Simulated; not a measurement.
# How settings change the result for random fluorite-type alloy of CaF2 and CdF2 (96 atoms), part 2 of 3

Aim: see how far forces, energy, pressure and gap of random fluorite-type alloy of CaF2 and CdF2 (96 atoms) move when the settings change, and what each change costs. A setting counts as converged where the r.m.s. difference of forces stays under 1 % of the r.m.s. force.

Kohn-Sham DFT, PBE, PAW (set soft_2), plane waves.

The cell: 28 Cd, 64 F and 4 Ca. The host structure and its lattice constant were typed by rule, without a check against the phase diagram. Only the Γ point is sampled in the main run, in a cell whose shortest periodic width is 11 Å.

So far. Step 4 (Cutoff 300 eV): Forces differ from the reference by 47 meV/Å r.m.s., 5.4 % of their size, far over a tolerance of 1 %; the energy by +482 meV/atom, the pressure by +0.17 GPa and the gap by +0.011 eV. The setting is coarser than the default on purpose.

**5. Accuracy low**

The program's preset is set to low. The cutoff stays at 420 eV, so this doesn't test the plane-wave basis.

input.yaml

```yaml
crystal:
  lattice:
    - [10.7982, 0.0, 0.0]
    - [0.0, 10.7982, 0.0]
    - [0.0, 0.0, 10.7982]
  atoms:
    [... the 96 atom lines of step 2 ...]
kpoints:
  mp_grid: { grid: [1, 1, 1] }
hamiltonian:
  xc: pbe
scf:
  occupations: { method: fermi_dirac, width: 0.05 }
output:
  forces: true
  stress: true
  populations: intrinsic
  dos:
    method: { smearing: { sigma: 0.1 } }
    de: 0.1
    projected: { site_lists: { Ca: [Ca], Cd: [Cd], F: [F] } }
  eigenvalues: true
accuracy: low
```

On the command line:

```sh
> dft run input.yaml --threads 8 --pin off --max-ram 15872MiB --backend cpu --events-out ev --progress --plain --runs-dir out
```

Numbers of over 12 decimals in the logs are rounded to 6 here.

Output:

```text
[...]
Crystal: 96 atoms, lattice volume = 1259.082 Å³
Basis set: ecut = 420 eV, 24573 PW (Γ), exchange–correlation on 150×150×150 points (8 copies of the dense FFT grid, shifted against one another)
Bands: 629, of which v1, the nominal top of the filled ones, is band 524 counted from 1 (523 counted from 0)
Symmetry: 1 space group operations
[...]
k-points: 1
[...]
SCF iter   1: F=—  HF=-290170.343323 eV  |F-HF|=—  |Δ(HF+E_count)|=         —  Δρ=1.55e-3  dr2=2.67e-2  ethr=1.77e-3  ⟨swp⟩=5.0  Hψ=2084  notcnv=0  defer=95
[...]
SCF iter   9: F=-290170.350458 eV  HF=-290170.350458 eV  |F-HF|=6.64e-9  |Δ(HF+E_count)|=   6.04e-8  Δρ=1.98e-6  dr2=3.19e-8  ethr=9.54e-12  ⟨swp⟩=10.0  Hψ=2960  notcnv=0
SCF 1 converged in 9 iterations: F = -290170.350458 eV  dr2 = 3.19e-8
[...]
SCF converged after 9 iterations
Free energy (F): -290170.350458 eV
[...]
Internal energy: -290170.350458 eV  (E = F + TS)
E sigma→0 (E₀):  -290170.350458 eV
Fermi energy:    8.087432 eV
[...]
--- Forces (eV/Å), atoms counted from 1 ---
  atom   1  Cd    -0.06760552    -0.01700681     0.28603984
  atom   2  F      0.10244459     0.65482954     0.19958816
  atom   3  F      0.50052482     0.07053967     0.51014162
  atom   4  Cd     0.98941405     0.99576085     0.73478440
  atom   5  F     -1.12677272     0.04360649    -0.36143300
  atom   6  F      0.61917920    -0.13168385    -2.24085875
  atom   7  Ca    -0.82646253    -0.62752762     0.82072825
  atom   8  F     -1.93354794    -1.01924933     2.02571166
  atom   9  F     -0.23470408    -0.61964389    -0.11356247
  atom  10  Cd    -1.18065485    -0.16858968     2.22871680
  atom  11  F      0.42700886     0.40598244    -0.35759047
  atom  12  F      0.77636980     1.10922946    -0.82134321
  atom  13  Cd    -1.14590895    -1.64361968     0.58105885
  atom  14  F     -0.22036915     0.28326276     0.33307012
[...]
atom  95  F      0.57153517     0.09465660     0.67653201
  atom  96  F     -0.46975180     0.26638868    -0.02849250
  max |Σ_I F_I| component: 1.32e-4 eV/Å
--- Stress (GPa, compression-positive) ---
        8.384703       0.284011      -0.202074
        0.284011       8.366342      -0.665331
       -0.202074      -0.665331       8.029924
  P = ⅓ Tr σ = 8.2603 GPa (82.603 kbar)
--- Band table (eV) ---
[...]
--- intrinsic populations: 96 sites ---
  site symbol       q [e]
     0     Cd     18.4518
     1      F      7.7979
     2      F      7.7996
[...]
95      F      7.7675
  spilling = -0.000000 (of n_electrons = 1048.000000)
```

It took 12 s on 8 threads of Intel Xeon Platinum 8488C (Sapphire Rapids), shared host; peak memory 2.4 GiB; 87 s of CPU time.

Forces differ from the reference by 0.001 meV/Å r.m.s., 1.0e-4 % of their size. The change had no effect here: energy, forces and cycles are those of the reference.

**6. Functional r2SCAN (500 eV)**

The meta-GGA r2SCAN uses the kinetic energy density as well as the density and its gradient. Besides, the cutoff goes from 420 to 500 eV.

This step: Kohn-Sham DFT, r2SCAN, PAW (set soft_2), plane waves.

input.yaml, the sections that differ from step 5:

```yaml
hamiltonian:
  xc: r2scan
output:
  forces: true
  stress: true
  populations: true
  dos:
    method: { smearing: { sigma: 0.08 } }
    de: 0.1
    projected: { site_lists: { Ca: [Ca], Cd: [Cd], F: [F] } }
  eigenvalues: true
# crystal, kpoints, scf: as in step 5
# accuracy: removed
```

Output:

```text
[...]
Crystal: 96 atoms, lattice volume = 1259.082 Å³
Basis set: ecut = 500 eV, 31919 PW (Γ), exchange–correlation on 320×320×320 points (64 copies of the dense FFT grid, shifted against one another)
Bands: 629, of which v1, the nominal top of the filled ones, is band 524 counted from 1 (523 counted from 0)
Symmetry: 1 space group operations
[...]
k-points: 1
[...]
SCF iter   1: F=—  HF=-290685.150793 eV  |F-HF|=—  |Δ(HF+E_count)|=         —  Δρ=1.13e-2  dr2=1.31e0  dr2_τ=2.55e0  ethr=1.77e-3  ⟨swp⟩=5.0  Hψ=2086  notcnv=0  defer=97
[...]
SCF iter   8: F=—  HF=-290686.283469 eV  |F-HF|=—  |Δ(HF+E_count)|=   8.68e-7  Δρ=5.45e-6  dr2=2.72e-7  dr2_τ=2.56e-8  ethr=1.80e-10  ⟨swp⟩=2.0  Hψ=946  notcnv=0  defer=98
SCF iter   9: F=-290686.283469 eV  HF=-290686.283469 eV  |F-HF|=3.26e-8  |Δ(HF+E_count)|=   2.98e-8  Δρ=2.86e-6  dr2=6.15e-8  dr2_τ=6.80e-9  ethr=9.54e-12  ⟨swp⟩=10.0  Hψ=2989  notcnv=0
SCF 1 converged in 9 iterations: F = -290686.283469 eV  dr2 = 6.15e-8
[...]
SCF converged after 9 iterations
Free energy (F): -290686.283469 eV
[...]
Internal energy: -290686.283469 eV  (E = F + TS)
E sigma→0 (E₀):  -290686.283469 eV
Fermi energy:    7.884514 eV
[...]
Σ components = -290686.283469   (vs F -290686.283469, Δ=0.00e0)
--- Forces (eV/Å), atoms counted from 1 ---
  atom   1  Cd    -0.01924673    -0.03976978     0.32859474
  atom   2  F      0.03920212     0.69394618     0.16573651
  atom   3  F      0.46730830     0.02115203     0.50218838
  atom   4  Cd     0.98213116     0.97592366     0.66417113
[...]
atom  96  F     -0.44687568     0.25584661     0.00694256
  max |Σ_I F_I| component: 1.03e-3 eV/Å
--- Stress (GPa, compression-positive) ---
        3.368509       0.278123      -0.197208
        0.278123       3.344614      -0.666547
       -0.197208      -0.666547       3.007889
  P = ⅓ Tr σ = 3.2403 GPa (32.403 kbar)
--- Band table (eV) ---
[...]
--- Löwdin populations: 96 sites ---
  site symbol       q [e]
     0     Cd     18.4036
     1      F      7.7460
     2      F      7.7481
[...]
95      F      7.7283
  spilling = 0.004180 (of n_electrons = 1048.000000)
```

Elapsed: 24 s, on 8 threads; peak memory 4.2 GiB; 2.8 min of CPU time.

Forces differ from the reference by 38 meV/Å r.m.s., 4.4 % of their size; the pressure by -5.0 GPa and the gap by +0.61 eV. It took 24 s and 9 cycles; the reference's time can't be set against it, since the two runs asked for unlike analyses.

**7. K-mesh 2×2×2**

Large cells are often run on few k-points; this run checks whether the reference had enough.

This step: Kohn-Sham DFT, PBE, PAW (set soft_2), plane waves.

input.yaml, the sections that differ from step 6:

```yaml
kpoints:
  mp_grid: { grid: [2, 2, 2] }
hamiltonian:
  xc: pbe
output:
  forces: true
  stress: true
  populations: true
  dos:
    method: { smearing: { sigma: 0.15 } }
    de: 0.1
    projected: { site_lists: { Ca: [Ca], Cd: [Cd], F: [F] } }
  eigenvalues: true
# crystal, scf: as in step 6
```

Output:

```text
[...]
Crystal: 96 atoms, lattice volume = 1259.082 Å³
Basis set: ecut = 420 eV, 24573 PW (Γ), exchange–correlation on 150×150×150 points (8 copies of the dense FFT grid, shifted against one another)
Bands: 629, of which v1, the nominal top of the filled ones, is band 524 counted from 1 (523 counted from 0)
Symmetry: 1 space group operations
[...]
k-points: 8
[...]
SCF iter   1: F=—  HF=-290170.729071 eV  |F-HF|=—  |Δ(HF+E_count)|=         —  Δρ=1.38e-3  dr2=2.21e-2  ethr=1.77e-3  ⟨swp⟩=5.0  Hψ=16804  notcnv=0  defer=751
[...]
SCF iter   8: F=—  HF=-290170.737131 eV  |F-HF|=—  |Δ(HF+E_count)|=   9.53e-7  Δρ=3.96e-6  dr2=1.48e-7  ethr=8.18e-11  ⟨swp⟩=2.0  Hψ=7556  notcnv=0  defer=754
SCF iter   9: F=-290170.737131 eV  HF=-290170.737131 eV  |F-HF|=1.75e-10  |Δ(HF+E_count)|=   7.53e-8  Δρ=2.08e-6  dr2=3.46e-8  ethr=9.54e-12  ⟨swp⟩=9.6  Hψ=22786  notcnv=0
SCF 1 converged in 9 iterations: F = -290170.737131 eV  dr2 = 3.46e-8
[...]
SCF converged after 9 iterations
Free energy (F): -290170.737131 eV
[...]
Internal energy: -290170.737131 eV  (E = F + TS)
E sigma→0 (E₀):  -290170.737131 eV
Fermi energy:    8.120897 eV
[...]
Σ components = -290170.737131   (vs F -290170.737131, Δ=0.00e0)
--- Forces (eV/Å), atoms counted from 1 ---
  atom   1  Cd    -0.07127949    -0.01362885     0.28108574
  atom   2  F      0.10360660     0.65150044     0.19844110
  atom   3  F      0.50165716     0.06777753     0.50513598
  atom   4  Cd     0.99169024     0.99611975     0.74441033
[...]
atom  96  F     -0.46928727     0.26807511    -0.03215509
  max |Σ_I F_I| component: 1.35e-4 eV/Å
--- Stress (GPa, compression-positive) ---
        8.341391       0.284521      -0.203658
        0.284521       8.320226      -0.671052
       -0.203658      -0.671052       7.982891
  P = ⅓ Tr σ = 8.2148 GPa (82.148 kbar)
--- Band table (eV; the first three rows and the last of 8) ---
[...]
--- Löwdin populations: 96 sites ---
  site symbol       q [e]
     0     Cd     18.4466
     1      F      7.7213
     2      F      7.7230
[...]
95      F      7.7015
  spilling = 0.004489 (of n_electrons = 1048.000000)
```

It took 79 s on 8 threads; peak memory 11 GiB; 9.7 min of CPU time.

The program notes that it cut back its work space to fit the memory limit.

Forces differ from the reference by 3.5 meV/Å r.m.s., 0.40 % of their size, within a tolerance of 1 %; the energy by -4.0 meV/atom, the pressure by -0.045 GPa and the gap by +0.015 eV. It took 79 s and 9 cycles; the reference's time can't be set against it, since the two runs asked for unlike analyses.

**8. Own harder PAW set (1050 eV)**

The potentials are swapped, which tests an error that a higher cutoff doesn't remove. Both sets freeze the same number of core electrons. Besides, the cutoff goes from 420 to 1050 eV.

This step: Kohn-Sham DFT, PBE, PAW (dft set), plane waves.

input.yaml: that of step 7 with these lines changed.

```diff
@@ -8,5 +8,6 @@
 kpoints:
-  mp_grid: { grid: [2, 2, 2] }
+  mp_grid: { grid: [1, 1, 1] }
 hamiltonian:
   xc: pbe
+  pseudopotentials: { kind: paw, source: dft }
 scf:
```

Output:

```text
[...]
Crystal: 96 atoms, lattice volume = 1259.082 Å³
Basis set: ecut = 1050 eV, 97377 PW (Γ), exchange–correlation on 240×240×240 points (8 copies of the dense FFT grid, shifted against one another)
Bands: 629, of which v1, the nominal top of the filled ones, is band 524 counted from 1 (523 counted from 0)
Symmetry: 1 space group operations
[...]
k-points: 1
[...]
SCF iter   1: F=—  HF=-290382.578056 eV  |F-HF|=—  |Δ(HF+E_count)|=         —  Δρ=2.22e-1  dr2=5.27e2  ethr=3.10e-3  ⟨swp⟩=6.0  Hψ=2296  notcnv=0  defer=50
[...]
SCF iter  12: F=—  HF=-290211.614893 eV  |F-HF|=—  |Δ(HF+E_count)|=   7.74e-6  Δρ=1.01e-5  dr2=8.86e-7  ethr=4.79e-10  ⟨swp⟩=2.0  Hψ=913  notcnv=0  defer=98
SCF iter  13: F=-290211.614894 eV  HF=-290211.614894 eV  |F-HF|=5.75e-8  |Δ(HF+E_count)|=   1.40e-6  Δρ=2.79e-6  dr2=7.85e-8  ethr=9.54e-12  ⟨swp⟩=10.0  Hψ=3929  notcnv=0
SCF 1 converged in 13 iterations: F = -290211.614894 eV  dr2 = 7.85e-8
[...]
SCF converged after 13 iterations
Free energy (F): -290211.614894 eV
[...]
Internal energy: -290211.614894 eV  (E = F + TS)
E sigma→0 (E₀):  -290211.614894 eV
Fermi energy:    8.010613 eV
[...]
Σ components = -290211.614894   (vs F -290211.614894, Δ=0.00e0)
--- Forces (eV/Å), atoms counted from 1 ---
  atom   1  Cd    -0.06980073    -0.01206067     0.28342282
  atom   2  F      0.10450162     0.65360619     0.19809168
  atom   3  F      0.50199899     0.07013006     0.50935841
  atom   4  Cd     0.99358017     0.99888941     0.74268762
[...]
atom  96  F     -0.47119327     0.26725917    -0.03126975
  max |Σ_I F_I| component: 6.16e-5 eV/Å
--- Stress (GPa, compression-positive) ---
        8.396885       0.285765      -0.204095
        0.285765       8.379759      -0.668967
       -0.204096      -0.668967       8.041404
  P = ⅓ Tr σ = 8.2727 GPa (82.727 kbar)
--- Band table (eV) ---
[...]
--- Löwdin populations: 96 sites ---
  site symbol       q [e]
     0     Cd     18.4461
     1      F      7.7250
     2      F      7.7268
[...]
95      F      7.7081
  spilling = 0.004175 (of n_electrons = 1048.000000)
```

It took 47 s on 8 threads; peak memory 7.4 GiB; 5.7 min of CPU time.

Keys that differ from the reference: hamiltonian.pseudopotentials.kind = "paw" and hamiltonian.pseudopotentials.source = "dft".

Forces differ from the reference by 3.2 meV/Å r.m.s., 0.37 % of their size. It took 47 s and 13 cycles; the reference's time can't be set against it, since the two runs asked for unlike analyses.

**9. What each setting buys**

Each row is set against the plane-wave reference (Kohn-Sham DFT, PBE, PAW (set soft_2), plane waves; r.m.s. force component 0.867 eV/Å). Energies are set beside the reference only for runs with its functional, potentials and electron count. The program adds a Pulay correction for the finite basis to its stress, so pressure follows the cutoff otherwise than in a code without one. Times are for 8 threads of Intel Xeon Platinum 8488C (Sapphire Rapids), shared host. The reference's time includes grids, which some other runs skip.

```
                         run  Δ force, r.m.s. (meV/Å)  share of r.m.s. force (%)  Δ energy (meV/atom)  Δ pressure (GPa)  Δ gap (eV)  cycles   time  host memory (GiB)
                   reference                        -                          -                    -                 -           -       9   14 s                2.4
               cutoff 350 eV                     8.38                      0.966                 72.5           -0.0094       0.001       9   12 s                1.9
               cutoff 300 eV                     46.6                       5.38                  482             0.167      0.0111       9  8.5 s                1.7
                accuracy low                    0.001                     1.0e-4                    0                 0           0       9   12 s                2.4
  functional r2SCAN (500 eV)                     37.8                       4.36                    -             -5.02       0.606       9   24 s                4.2
                k-mesh 2×2×2                     3.51                      0.404                -4.03           -0.0455      0.0151       9   79 s                 11
own harder PAW set (1050 eV)                     3.17                      0.365                    -            0.0124     -0.0027      13   47 s                7.4
```

**10. What the reference run shows**

With the settings judged, the reference run is read for its physics.

Length of the force by element:

```
element  coordination  atoms  mean length of the force (eV/Å)  spread  least  most
     Ca           all      4                             2.39    1.27   1.32  4.49
     Cd           all     28                             1.43   0.578  0.294  2.53
      F           all     64                             1.17   0.717  0.211  4.11
```

Intrinsic-atomic-orbital charges by element:

```
element  coordination  atoms  mean charge (e)  spread   least    most
     Ca           all      4             1.73  0.0023    1.73    1.74
     Cd           all     28             1.55  0.0073    1.53    1.56
      F           all     64           -0.785  0.0162  -0.839  -0.765
```

Charge against the make-up of the first shell:

```
Cd neighbours of F  atoms  mean charge (e)
                 2      2           -0.826
                 3     28           -0.797
                 4     34           -0.772
```

States in the cell by windows of 1 eV, zero at the Fermi level; the larger projections on atomic orbitals stand beside the total:

```
from (eV)  to (eV)  total    F p   Cd d  Cd s
      -14       -9    0.0    0.0    0.0   0.0
       -9       -8    0.8    0.2    0.6   0.0
       -8       -7  114.0   23.8   89.2   0.6
       -7       -6  155.5   16.5  137.5   0.7
       -6       -5   49.0   28.5   15.1   4.7
       -5       -4   79.3   65.7    8.8   2.8
       -4       -3  116.5  101.7   11.4   0.8
       -3       -2  116.5  102.8   12.5   0.2
       -2       -1   32.5   28.6    3.7   0.0
       -1        1    0.0    0.0    0.0   0.0
        1        2    2.0    0.1    0.0   1.4
        2        3    2.2    0.4    0.0   1.6
        3        4    9.9    1.6    0.0   6.9
        4        5   20.9    3.9    0.0  15.2
```

Between -26 and -14 eV lie 152 more states.

The stored curve holds about 816 of the 1048 electrons; the rest, give or take the few that broadening carries across the Fermi level, lie in deeper levels below its range.

The levels nearest the highest filled one (over half full), pooled over k-points and spins:

```
level less the highest filled one (eV)  occupation
                                -0.515           2
                                -0.485           2
                                -0.405           2
                                -0.348           2
                                -0.234           2
                                     0           2
                                  2.41           0
                                  4.08           0
                                  4.30           0
                                  4.43           0
                                  4.52           0
                                  4.62           0
```

Electrostatic potential energy in the ac plane at fractional y = 0.003, with atoms of Cd and Ca within 0.2 Å of it. With pseudopotentials it is smooth inside the atoms' cores, unlike the true potential.

Ten even steps from '_' (-24 eV) to '@' (14 eV), each cell a mean:
```
__::==%%@@@@@@@@@@@@@@%%**::..__::==%%@@@@@@@@@@@@@@%%**::..
--==##%%@@@@@@@@@@@@@@@@##++----==##%%@@@@@@@@@@@@@@@@%%++--
##%%@@@@@@@@@@%%%%@@@@@@@@%%####%%@@@@@@@@@@@@@@@@@@@@@@%%##
@@@@@@@@@@%%##****##%%@@@@@@@@@@@@@@@@@@%%##****%%@@@@@@@@@@
@@@@@@@@%%++..____--##%%@@@@@@@@@@@@@@%%++--::::==##@@@@@@@@
@@@@@@@@%%--________**%%@@@@@@@@@@@@@@##--..__..::**%%@@@@@@
@@@@@@@@%%++______::##%%@@@@@@@@@@@@@@%%==::....--**@@@@@@@@
@@@@@@@@@@##++====**%%@@@@@@@@@@@@@@@@@@##==----**%%@@@@@@@@
@@@@@@@@@@@@%%%%%%@@@@@@@@@@@@@@@@@@@@@@@@%%%%%%@@@@@@@@@@@@
****%%@@@@@@@@@@@@@@@@@@%%##****##%%@@@@@@@@@@@@@@@@@@@@%%**
::--++%%@@@@@@@@@@@@@@@@##==::::--**%%@@@@@@@@@@@@@@@@%%++::
__..--##@@@@@@@@@@@@@@%%++::____::==%%@@@@@@@@@@@@@@@@**--..
..::==##@@@@@@@@@@@@@@%%**--....::++%%@@@@@@@@@@@@@@@@##--..
--==**%%@@@@@@@@@@@@@@@@%%**====++##@@@@@@@@@@@@@@@@@@%%**==
%%%%@@@@@@@@@@@@@@@@@@@@@@@@%%%%%%@@@@@@@@@@@@@@@@@@@@@@@@%%
@@@@@@@@@@%%%%####%%@@@@@@@@@@@@@@@@@@@@%%######%%@@@@@@@@@@
@@@@@@@@%%**--....==##@@@@@@@@@@@@@@@@%%**--::--++%%@@@@@@@@
@@@@@@@@%%==________**%%@@@@@@@@@@@@@@##--..__..--**@@@@@@@@
@@@@@@@@%%==______..**%%@@@@@@@@@@@@@@##--..__..--##@@@@@@@@
@@@@@@@@@@##==::::++%%@@@@@@@@@@@@@@@@%%**--::--++%%@@@@@@@@
@@@@@@@@@@@@%%####%%@@@@@@@@@@%%@@@@@@@@%%######%%@@@@@@@@@@
**##%%@@@@@@@@@@@@@@@@@@%%##****##%%@@@@@@@@@@@@@@@@@@@@%%##
::--**%%@@@@@@@@@@@@@@%%##==::::--**%%@@@@@@@@@@@@@@@@##==--
__::==%%@@@@@@@@@@@@@@%%++::____..==##@@@@@@@@@@@@@@%%**::..
```
Columns run along a (10.8 Å; values clipped at the 3rd and 97th percentile), rows up along c (10.8 Å). Atoms in or near the plane, at fractional coordinates: Cd at (0.00, 0.99), Ca at (0.25, 0.24), Cd at (0.01, 0.50), Ca at (0.25, 0.76), Cd at (0.50, 0.00), Cd at (0.74, 0.24), Cd at (0.50, 0.50), Cd at (0.75, 0.75).

Valence density in the ac plane at fractional y = 0.003, with atoms of Cd and Ca within 0.2 Å of it. It is the smooth field of the valence electrons, not physical close to the nuclei.

Ten steps, logarithmic in the rise over the least value, from '0' (0 e/Å³) to '9' (21 e/Å³), each cell a mean:
```
974100000000268974100000000268
642100000000135542100000000135
111000000000011110000000000011
000001122100000000001122100000
000002565310000000013676410000
000003677520000000015899620000
000003566410000000014798620000
000001233210000000112455310000
000000000001000001111111000000
321000000000113321110000000012
763100000000257763100000000146
985200000000379984100000000268
985100000000268873100000000258
542100000000134531000000000124
111100000000001100000000000001
000000111000000000001111100000
000002455310000000013566310000
000003677520000000015898620000
000003676520000000015898520000
000001344210000000012565310000
000000011000000000000111100000
211100000000012211000000000012
652100000000246752100000000146
984100000000379984100000000369
```
Columns run along a (10.8 Å), rows up along c (10.8 Å). Atoms in or near the plane, at fractional coordinates: Cd at (0.00, 0.99), Ca at (0.25, 0.24), Cd at (0.01, 0.50), Ca at (0.25, 0.76), Cd at (0.50, 0.00), Cd at (0.74, 0.24), Cd at (0.50, 0.50), Cd at (0.75, 0.75).

Mean intrinsic-atomic-orbital charges: Ca +1.73, Cd +1.55, F -0.78 e. The charge on F changes by +0.025 e for each Cd neighbour that takes the place of another kind, on average. The largest share in the top eV of filled states is F p (89 % of the projected weight), and in the lowest eV of empty states Cd s (73 % of the projected weight).

(Continued in part 3 of 3.)

[Logs are printed without paths, hosts, clocks, repeated set-up lines and the standing remarks that a program may print on its own settings, such as how far it seeks lower states.]

[Hosts, paths, dates, database ids (printed as entryN), source tags and the programs' standing remarks are cut or masked in the printed files.]
